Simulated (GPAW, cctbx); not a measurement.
# What do these deviations say about the bonding?

ZrHg3, Pm-3m (no. 221), a = 4.4582 Å, b = 4.4582 Å, c = 4.4582 Å, α = 90.00°, β = 90.00°, γ = 90.00°.

| atom | mult. | x | y | z |
| --- | --- | --- | --- | --- |
| Hg1 | 3 | 0 | 1/2 | 1/2 |
| Zr1 | 1 | 0 | 0 | 0 |

The structure was built from the Cu3Au structure type, with a starting volume within about 10 % of a database entry's, and then relaxed; it need not be the stable form.

Absolute values of the static structure factors of the conventional cell from DFT (PBE, GPAW) against free spherical atoms, in electrons:

| hkl | d (Å) | free atoms | crystal |
| --- | --- | --- | --- |
| 010 | 4.458 | 39.41 | 39.21 |
| 011 | 3.152 | 38.15 | 38.16 |
| 111 | 2.574 | 237.15 | 236.75 |
| 020 | 2.229 | 228.35 | 228.04 |
| 021 | 1.994 | 34.80 | 34.76 |
| 121 | 1.820 | 33.92 | 33.89 |
| 022 | 1.576 | 203.03 | 203.15 |
| 122 | 1.486 | 31.75 | 31.73 |
| 030 | 1.486 | 31.75 | 31.84 |
| 031 | 1.410 | 31.14 | 31.16 |

**Question.** Which way does charge move, and which reflections show it best?

Project each element's phase sum on the total phase. |F| rises if density moves to atoms that scatter in phase and falls if it moves to atoms that scatter against it; the rule is for low angles, since changes of shape take over beyond. Where all elements are in phase the terms compete, and the compactness of the donor's and the acceptor's density matters too.

| hkl | Hg in phase | Zr in phase | change (e) | (%) |
| --- | --- | --- | --- | --- |
| 010 | +1.0 | -1.0 | -0.20 | -0.5 |
| 011 | +1.0 | -1.0 | 0.00 | 0.0 |
| 111 | +3.0 | +1.0 | -0.40 | -0.2 |
| 020 | +3.0 | +1.0 | -0.31 | -0.1 |
| 021 | +1.0 | -1.0 | -0.04 | -0.1 |
| 121 | +1.0 | -1.0 | -0.03 | -0.1 |
| 022 | +3.0 | +1.0 | +0.12 | +0.1 |
| 122 | +1.0 | -1.0 | -0.02 | -0.1 |

Low-angle reflections that set elements apart and change by more than 0.05 e: 010 (011, 021 and 121 hardly move and tell little). The sign fits a gain of density on Zr and a loss on Hg. The best witness is 010, -0.5 %, where Zr enters with -1.0. The real-space density agrees: Voronoi charges Hg +0.03, Zr -0.08 e. The shortest bond, Hg–Hg, has Δρ = +0.01 e/Å³ at its midpoint, with no localised bond charge.

Run times and hardware (ZrHg3), on shared hosts:

| program | run | level | atoms | k-mesh | cutoff | hardware | wall time |
| --- | --- | --- | --- | --- | --- | --- | --- |
| GPAW | relaxation | PBE | 4 | 4×4×4 | 570 eV | 4 MPI ranks of Arm Neoverse N1 | 51 s |
| GPAW | SCF and density | PBE | 4 | 5×5×5 | 450 eV | 4 MPI ranks of Arm Neoverse N1 | 21 s |
| cctbx | structure factors | – | – | – | – | 1 thread of Arm Neoverse N1 | 0.52 s |

Each time is that of one step. Some steps read the files of earlier runs, which need not all be listed here.
